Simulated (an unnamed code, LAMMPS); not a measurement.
# Molecular dynamics of In2O3 with crystalline order left by the classical run (100 atoms), part 2 of 2

Aim: follow In2O3 with crystalline order left by the classical run (100 atoms) for a short time with forces from DFT, then look at structure and electrons in the last frame.

unnamed code; Kohn-Sham DFT, RPBE, PAW (set soft_2), plane waves.

The cell: 40 In and 60 O. The quench rate of 20 K/ps is orders of magnitude faster than experiment. The starting topology of bonds comes from the classical model. Sampling is at Γ alone, for a cell whose shortest periodic width is 11 Å.

So far. Step 4 (Dynamics started at 900 K): Over the second half of 90 fs the temperature averages 455 K, rising from about 396 to 513 K (means over the first and last quarter of that half). The conserved energy stays within 0.080 meV/atom, peak to peak. From first frame to last In has the largest mean square displacement, 0.050 Å² at the end; the farthest move is 0.53 Å. The mean temperature of 455 K lies well off the 900 K of the input, so the thermostat hasn't yet brought the run to equilibrium.

## 6. Single point at the last frame

The last frame is solved again with fuller output, to read the electronic structure of a thermally displaced geometry.

File input.yaml:

```yaml
crystal:
  lattice:
    - [11.2005, 0.0, 0.0]
    - [0.0, 11.2005, 0.0]
    - [0.0, 0.0, 11.2005]
  atoms:
    - { symbol: In, position: [0.37416, 0.35092, 0.89429] }
    - { symbol: In, position: [0.39402, 0.44431, 0.40239] }
    - { symbol: In, position: [0.13132, 0.53654, 0.45971] }
    - { symbol: In, position: [0.87617, 0.54372, 0.064] }
    - { symbol: In, position: [0.63503, 0.38541, 0.10904] }
    - { symbol: In, position: [0.91205, 0.57542, 0.70475] }
    - { symbol: In, position: [0.67274, 0.50465, 0.4397] }
    - { symbol: In, position: [0.94647, 0.13887, 0.06729] }
    - { symbol: In, position: [0.85131, 0.85011, 0.96955] }
    - { symbol: In, position: [0.61092, 0.64124, 0.96155] }
    - { symbol: In, position: [0.87921, 0.32163, 0.27828] }
    - { symbol: In, position: [0.62243, 0.45347, 0.75386] }
    - { symbol: In, position: [0.45533, 0.95741, 0.90919] }
    - { symbol: In, position: [0.16814, 0.10951, 0.83613] }
    - { symbol: In, position: [0.87316, 0.2419, 0.6007] }
    - { symbol: In, position: [0.16852, 0.90966, 0.04695] }
    - { symbol: In, position: [0.16729, 0.82246, 0.74646] }
    - { symbol: In, position: [0.35297, 0.01275, 0.59116] }
    - { symbol: In, position: [0.61758, 0.22191, 0.36653] }
    - { symbol: In, position: [0.40576, 0.93563, 0.26196] }
    - { symbol: In, position: [0.42406, 0.73919, 0.48988] }
    - { symbol: In, position: [0.14997, 0.30059, 0.62102] }
    - { symbol: In, position: [0.43807, 0.26933, 0.62786] }
    - { symbol: In, position: [0.92666, 0.33093, 0.8726] }
    - { symbol: In, position: [0.88259, 0.72319, 0.46935] }
    - { symbol: In, position: [0.14635, 0.18769, 0.37842] }
    - { symbol: In, position: [0.63179, 0.79076, 0.72417] }
    - { symbol: In, position: [0.9097, 0.93798, 0.66729] }
    - { symbol: In, position: [0.13696, 0.61769, 0.94459] }
    - { symbol: In, position: [0.89054, 0.96459, 0.30418] }
    - { symbol: In, position: [0.36364, 0.5665, 0.70162] }
    - { symbol: In, position: [0.14642, 0.88378, 0.43622] }
    - { symbol: In, position: [0.37331, 0.56718, 0.10561] }
    - { symbol: In, position: [0.67116, 0.71273, 0.24993] }
    - { symbol: In, position: [0.14811, 0.71232, 0.23031] }
    - { symbol: In, position: [0.36465, 0.18418, 0.12721] }
    - { symbol: In, position: [0.14007, 0.40986, 0.16995] }
    - { symbol: In, position: [0.63839, 0.03099, 0.15282] }
    - { symbol: In, position: [0.6464, 0.99279, 0.52203] }
    - { symbol: In, position: [0.68157, 0.10403, 0.83077] }
    - { symbol: O, position: [0.27359, 0.92691, 0.86434] }
    - { symbol: O, position: [0.47101, 0.53326, 0.85739] }
    - { symbol: O, position: [0.97073, 0.1415, 0.26381] }
    - { symbol: O, position: [0.56329, 0.85556, 0.19454] }
    - { symbol: O, position: [0.05136, 0.59409, 0.12815] }
    - { symbol: O, position: [0.49967, 0.1199, 0.24336] }
    - { symbol: O, position: [0.47358, 0.92354, 0.45334] }
    - { symbol: O, position: [0.28741, 0.79788, 0.34578] }
    - { symbol: O, position: [0.74721, 0.84436, 0.57701] }
    - { symbol: O, position: [0.44708, 0.36817, 0.0969] }
    - { symbol: O, position: [0.07364, 0.99062, 0.72099] }
    - { symbol: O, position: [0.81972, 0.97797, 0.10705] }
    - { symbol: O, position: [0.83189, 0.18083, 0.90956] }
    - { symbol: O, position: [0.07054, 0.25494, 0.78596] }
    - { symbol: O, position: [0.5367, 0.98704, 0.72887] }
    - { symbol: O, position: [0.71229, 0.05071, 0.35265] }
    - { symbol: O, position: [0.34131, 0.98528, 0.10493] }
    - { symbol: O, position: [0.5618, 0.6498, 0.38844] }
    - { symbol: O, position: [0.72041, 0.247, 0.19527] }
    - { symbol: O, position: [0.25634, 0.84368, 0.58878] }
    - { symbol: O, position: [0.96159, 0.74705, 0.66639] }
    - { symbol: O, position: [0.05423, 0.68536, 0.40149] }
    - { symbol: O, position: [0.81369, 0.56824, 0.52466] }
    - { symbol: O, position: [0.08733, 0.89808, 0.22821] }
    - { symbol: O, position: [0.30741, 0.58049, 0.51468] }
    - { symbol: O, position: [0.77949, 0.91538, 0.82069] }
    - { symbol: O, position: [0.71021, 0.62771, 0.77901] }
    - { symbol: O, position: [0.56455, 0.8025, 0.90649] }
    - { symbol: O, position: [0.31752, 0.38528, 0.72353] }
    - { symbol: O, position: [0.48983, 0.69114, 0.65403] }
    - { symbol: O, position: [0.71766, 0.45925, 0.96424] }
    - { symbol: O, position: [0.26571, 0.72546, 0.06966] }
    - { symbol: O, position: [0.22733, 0.45626, 0.99504] }
    - { symbol: O, position: [0.78195, 0.31447, 0.44783] }
    - { symbol: O, position: [0.53973, 0.44544, 0.57918] }
    - { symbol: O, position: [0.23229, 0.25204, 0.22373] }
    - { symbol: O, position: [0.96575, 0.33713, 0.08226] }
    - { symbol: O, position: [0.27488, 0.52371, 0.27126] }
    [... 16 atom lines left out ...]
    - { symbol: O, position: [0.55867, 0.27297, 0.78435] }
    - { symbol: O, position: [0.95373, 0.5413, 0.88265] }
    - { symbol: O, position: [0.19442, 0.63915, 0.77405] }
    - { symbol: O, position: [0.52595, 0.14548, 0.52465] }
    - { symbol: O, position: [0.04555, 0.47247, 0.61334] }
    - { symbol: O, position: [0.09263, 0.07392, 0.99834] }
kpoints:
  mp_grid: { grid: [1, 1, 1] }
hamiltonian:
  xc: rpbe
scf:
  occupations: { method: fermi_dirac, width: 0.025 }
output:
  forces: true
  stress: true
  populations: true
  dos:
    method: { smearing: { sigma: 0.15 } }
    de: 0.1
    projected: { site_lists: { In: [In], O: [O] } }
  eigenvalues: true
  write_density: true
  write_potential: true
  volumetric_format: npy
```

Started as:

```
dft run input.yaml --threads 4 --pin off --max-ram 8192MiB --backend cpu --events-out ev --progress --plain --runs-dir out
```

The job ended after 35 s (4 threads of Arm Neoverse V2, shared host; peak memory 2.2 GiB; 2.2 min of CPU time).

Read from the output:

```yaml
free_energy: -258389.3074 eV
free_energy_per_atom: -2583.8931 eV/atom
scf_cycles: 11
pressure: 4.02 GPa
r_m_s_force_component: 0.7407 eV/Å
longest_force: 2.992 eV/Å
fermi_energy: 8.204 eV
spacing_of_highest_filled_and_lowest_empty_level: 0.6179 eV
spilling_of_the_projection: 0.003153
```

Neighbours are counted within 2.77 Å (O-In), the cutoffs taken from the dynamics.

Length of the force by element and coordination:

| element | coordination | atoms | mean length of the force (eV/Å) | spread | least | most |
| --- | --- | --- | --- | --- | --- | --- |
| In | all | 40 | 1.44 | 0.552 | 0.507 | 2.99 |
| In | 4 | 2 | 1.66 | 0.201 | 1.46 | 1.86 |
| In | 5 | 7 | 1.47 | 0.689 | 0.565 | 2.47 |
| In | 6 | 31 | 1.41 | 0.528 | 0.507 | 2.99 |
| O | all | 60 | 0.976 | 0.461 | 0.234 | 2.39 |
| O | 3 | 16 | 1.10 | 0.476 | 0.296 | 2.17 |
| O | 4 | 39 | 0.976 | 0.455 | 0.234 | 2.39 |
| O | 5 | 5 | 0.586 | 0.09 | 0.466 | 0.707 |

Löwdin charges by element and coordination (they lack the spilled electrons, 0.028 e an atom on average):

| element | coordination | atoms | mean charge (e) | spread | least | most |
| --- | --- | --- | --- | --- | --- | --- |
| In | all | 40 | 1.19 | 0.0213 | 1.15 | 1.23 |
| In | 4 | 2 | 1.22 | 0.0011 | 1.21 | 1.22 |
| In | 5 | 7 | 1.19 | 0.0197 | 1.16 | 1.22 |
| In | 6 | 31 | 1.18 | 0.0205 | 1.15 | 1.23 |
| O | all | 60 | -0.744 | 0.0142 | -0.775 | -0.706 |
| O | 3 | 16 | -0.760 | 0.0108 | -0.775 | -0.741 |
| O | 4 | 39 | -0.738 | 0.0108 | -0.765 | -0.706 |
| O | 5 | 5 | -0.745 | 0.0062 | -0.753 | -0.735 |

Density of states as counts of states in windows of 1 eV (from the Fermi level), total and the larger projections:

| from (eV) | to (eV) | total | O p | In p | In s | In d |
| --- | --- | --- | --- | --- | --- | --- |
| -14 | -13 | 119.3 | 2.5 | 0.4 | 0.1 | 115.7 |
| -13 | -12 | 254.0 | 3.3 | 1.4 | 0.4 | 243.6 |
| -12 | -11 | 26.6 | 0.4 | 0.4 | 0.2 | 22.0 |
| -11 | -7 | 0.0 | 0.0 | 0.0 | 0.0 | 0.0 |
| -7 | -6 | 1.3 | 0.8 | 0.1 | 0.4 | 0.0 |
| -6 | -5 | 33.7 | 20.6 | 1.9 | 9.7 | 0.6 |
| -5 | -4 | 38.0 | 23.9 | 3.0 | 8.6 | 0.7 |
| -4 | -3 | 55.3 | 40.9 | 9.1 | 2.8 | 0.9 |
| -3 | -2 | 68.8 | 56.9 | 8.5 | 1.0 | 1.1 |
| -2 | -1 | 96.7 | 87.7 | 5.0 | 0.7 | 1.8 |
| -1 | 0 | 66.2 | 63.1 | 0.8 | 0.2 | 1.3 |
| 0 | 1 | 2.0 | 0.3 | 0.0 | 1.2 | 0.0 |
| 1 | 2 | 0.0 | 0.0 | 0.0 | 0.0 | 0.0 |
| 2 | 3 | 7.9 | 2.9 | 1.4 | 2.4 | 0.0 |
| 3 | 4 | 15.9 | 5.2 | 2.9 | 5.9 | 0.0 |
| 4 | 5 | 28.0 | 8.5 | 4.8 | 11.9 | 0.1 |

Between -19 and -14 eV lie 120 more states.

The levels nearest the highest filled one (over half full), pooled over k-points and spins:

| level less the highest filled one (eV) | occupation |
| --- | --- |
| -0.185 | 2 |
| -0.177 | 2 |
| -0.145 | 2 |
| -0.130 | 2 |
| -0.0907 | 2 |
| 0 | 2 |
| 0.618 | 0 |
| 2.97 | 0 |
| 3.05 | 0 |
| 3.21 | 0 |
| 3.30 | 0 |
| 3.40 | 0 |

Valence density in the ac plane at fractional y = 0.580, with atoms of In and O within 0.2 Å of it. It is the smooth field of the valence electrons, not physical close to the nuclei.

Ten steps, logarithmic in the rise over the least value, from '0' (0 e/Å³) to '9' (10 e/Å³), each cell a mean:
```
22478753110011112356642111123332
43478753100012333345532100013455
53356532100013565333322110013677
42122332110124665321233321013566
21012444322233443211346642113343
20013454335665321111346643246764
21001333347997421111234432369996
21000111247997421100111111368986
21110000135664211100000011235653
11111001244332111000000134443221
11122223577631000000001257864210
11356534689742000011122368874200
12578753577531101122344345653100
12467642233211112343444322221000
12334321111110113444333211000000
01111112221100012333221110000000
00001123453210001111111111100000
00011124554210000111111233310000
12221123443221112332111234321001
56642111224554335775311123221112
78863111136897547886310112344334
67753111147998545775310012578644
34432211125776323333211113588753
12345432112332111234432112466532
```
Columns run along a (11.2 Å), rows up along c (11.2 Å). Atoms in or near the plane, at fractional coordinates: In at (0.91, 0.70), In at (0.36, 0.70), In at (0.37, 0.11), O at (0.05, 0.13), O at (0.81, 0.52), O at (0.31, 0.51), O at (0.55, 0.14).

Electrostatic potential energy in the ac plane at fractional y = 0.580, with atoms of In and O within 0.2 Å of it. With pseudopotentials it is smooth inside the atoms' cores, unlike the true potential.

Ten even steps from '_' (-33 eV) to '@' (14 eV), each cell a mean:
```
@@%%==..____--##%%@@@@@@@@@@@@@@%%##--..::++##@@@@@@%%####%%%%@@
%%%%==..____--##%%@@@@@@@@@@@@@@%%##==----++%%@@@@@@@@@@@@%%****
##%%##==::--**%%@@@@@@@@@@@@**++##%%######%%@@@@@@@@@@@@@@++..::
%%@@@@%%%%%%%%@@@@@@@@@@@@@@++--**@@@@%%%%@@@@@@@@@@@@@@@@##==++
@@@@@@@@@@%%%%%%@@@@%%####%%%%%%@@@@@@@@@@%%++++%%@@@@%%######%%
%%@@@@@@@@%%##%%%%##==::::==##@@@@@@@@@@@@%%====%%@@%%++::..::++
##@@@@@@@@@@@@@@%%==______..++%%@@@@@@@@@@@@%%@@@@@@**::______::
##@@@@@@@@@@@@@@%%==______..++%%@@@@@@@@@@@@@@@@@@@@##::______::
%%@@@@@@@@@@@@@@%%##==::::++##@@@@@@@@@@@@@@@@@@@@@@%%**--::==**
@@@@@@@@@@@@@@@@@@%%######%%@@@@@@@@@@@@@@@@@@@@@@%%##%%%%%%%%%%
@@@@%%%%##%%%%@@**::::++%%@@@@@@@@@@@@@@@@@@@@@@##::..--%%@@@@@@
@@%%**--::--**%%--____::%%@@@@@@@@@@@@%%%%##%%%%++____..%%@@@@@@
%%##==..__..==####----**@@@@@@@@@@@@@@%%**++++####++==##@@@@@@@@
@@%%++..__..++%%@@@@@@@@@@@@@@@@@@@@%%##**====**%%@@@@@@@@@@@@@@
@@%%##**++**##%%@@@@@@@@@@@@@@@@@@@@%%%%##****##%%@@@@@@@@@@@@@@
@@@@@@%%%%%%@@@@@@@@@@@@@@@@@@@@@@@@@@@@%%%%%%%%@@@@@@@@@@@@@@@@
@@@@@@@@@@@@@@@@%%%%@@@@@@@@@@@@@@@@@@@@@@@@@@@@@@@@@@@@@@@@@@@@
@@@@@@@@@@@@@@%%****%%@@@@@@@@@@@@@@@@@@@@@@@@@@@@@@@@@@@@@@@@@@
@@@@@@@@@@@@@@@@%%%%%%%%%%%%@@@@@@@@@@@@@@@@@@@@@@@@@@@@@@@@@@@@
##==++##@@@@@@@@@@%%**==--++##%%**::::**@@@@@@@@@@@@@@%%%%%%@@@@
--____==@@@@@@@@%%**::______==##--____--@@@@@@@@@@%%##++++**%%%%
++..::**@@@@@@@@%%++..______--##**----##@@@@@@@@@@##--..__..++%%
%%%%%%%%%%%%%%@@%%##--....::++%%%%%%%%%%%%%%@@@@%%##::______==##
@@%%##++==++##%%%%%%##****##%%%%%%%%**==++##%%@@@@%%++::::--**%%
```
Columns run along a (11.2 Å; values clipped at the 3rd and 97th percentile), rows up along c (11.2 Å). Atoms in or near the plane, at fractional coordinates: In at (0.91, 0.70), In at (0.36, 0.70), In at (0.37, 0.11), O at (0.05, 0.13), O at (0.81, 0.52), O at (0.31, 0.51), O at (0.55, 0.14).

Mean Löwdin charges: In +1.19, O -0.74 e (they miss 0.32 % of the electrons, so they add up to more than the cell's charge). The largest share in the top eV of filled states is O p (95 % of the projected weight), and in the lowest eV of empty states In s (61 % of the projected weight).

Local excerpt of 10 atoms (numbers count through the whole input) about In2, which has 5 bonded neighbours where the commonest count for In is 6; x, y, z are measured from there.

| atom | x | y | z | distance (Å) | bonds | Löwdin charge (e) | Fx | Fy | Fz (eV/Å) |
| --- | --- | --- | --- | --- | --- | --- | --- | --- | --- |
| In2 | 0.00 | 0.00 | 0.00 | 0.00 | 5 | 1.18 | -0.33 | 0.41 | -0.21 |
| O90 | 1.73 | -0.60 | -0.92 | 2.05 | 4 | -0.71 | 0.49 | 0.30 | 0.79 |
| O82 | -1.18 | -1.53 | 0.89 | 2.13 | 4 | -0.74 | -0.29 | 0.22 | 0.15 |
| O78 | -1.33 | 0.89 | -1.47 | 2.17 | 5 | -0.75 | -0.42 | 0.21 | -0.42 |
| O65 | -0.97 | 1.53 | 1.26 | 2.20 | 4 | -0.73 | 0.37 | -0.45 | -0.09 |
| O75 | 1.63 | 0.01 | 1.98 | 2.57 | 5 | -0.75 | -0.26 | -0.53 | -0.23 |
| O58 | 1.88 | 2.30 | -0.16 | 2.98 | 3 | -0.76 | 0.05 | -0.25 | 0.30 |
| In3 | -2.94 | 1.03 | 0.64 | 3.18 | 5 | 1.18 | -0.66 | -1.57 | 0.43 |
| In7 | 3.12 | 0.68 | 0.42 | 3.22 | 6 | 1.17 | -0.87 | -1.75 | -0.31 |
| In23 | 0.49 | -1.96 | 2.53 | 3.23 | 6 | 1.16 | 0.86 | 0.49 | 0.29 |

The column of bonds counts only the pairs O-In within 2.77 Å; other neighbours, such as metal atoms beside each other in a compound, aren't counted, and periodic images can show an atom twice.

## 7. Summary of results

* mean temperature, second half: 455.3 K
* temperature swing, second half: 46.23 K
* mean pressure, second half: 4.196 GPa
* slope of the conserved energy against time, by least squares: 0.1711 meV/atom/ps
* free energy per atom: -2583.8931 eV/atom
* pressure: 4.02 GPa
* r.m.s. force component: 0.7407 eV/Å
* gap (highest filled to lowest empty level): 0.6179 eV
* wall time of the 3 DFT runs: 19 min

Over the second half of 90 fs the temperature averages 455 K, rising from about 396 to 513 K (means over the first and last quarter of that half). The conserved energy stays within 0.080 meV/atom, peak to peak. The mean temperature of 455 K lies well off the 900 K of the input, so the thermostat hasn't yet brought the run to equilibrium. The count of bonds goes from 227 in the first frame to 229 in the last, by one set of cutoffs: 4 pairs passed out of them and 6 came within. The run spans 0.09 ps, too short for its means to be equilibrium values. With the cutoffs above, 78 % of In atoms have 6 and 65 % of O atoms have 4 bonded neighbours. The highest filled and lowest empty levels differ by 0.618 eV (at Γ alone); a semilocal functional tends to put such gaps too low. In a disordered cell it changes from sample to sample, and tail or defect levels can set it.

What to keep in mind: The starting topology of bonds comes from the classical model; in DFT 4 of its 227 bonded pairs passed out of the cutoffs and 6 came within them. The stress is far from hydrostatic: its diagonal is 1.4, 5.2, 5.5 GPa, compression counted positive. The pressure of 4.0 GPa is that of one thermal frame at a volume set beforehand, without the kinetic term.

[Logs are printed without paths, hosts, clocks, repeated set-up lines and the standing remarks that a program may print on its own settings, such as how far it seeks lower states.]

[Hosts, paths, dates, database ids (printed as entryN), source tags and the programs' standing remarks are cut or masked in the printed files.]
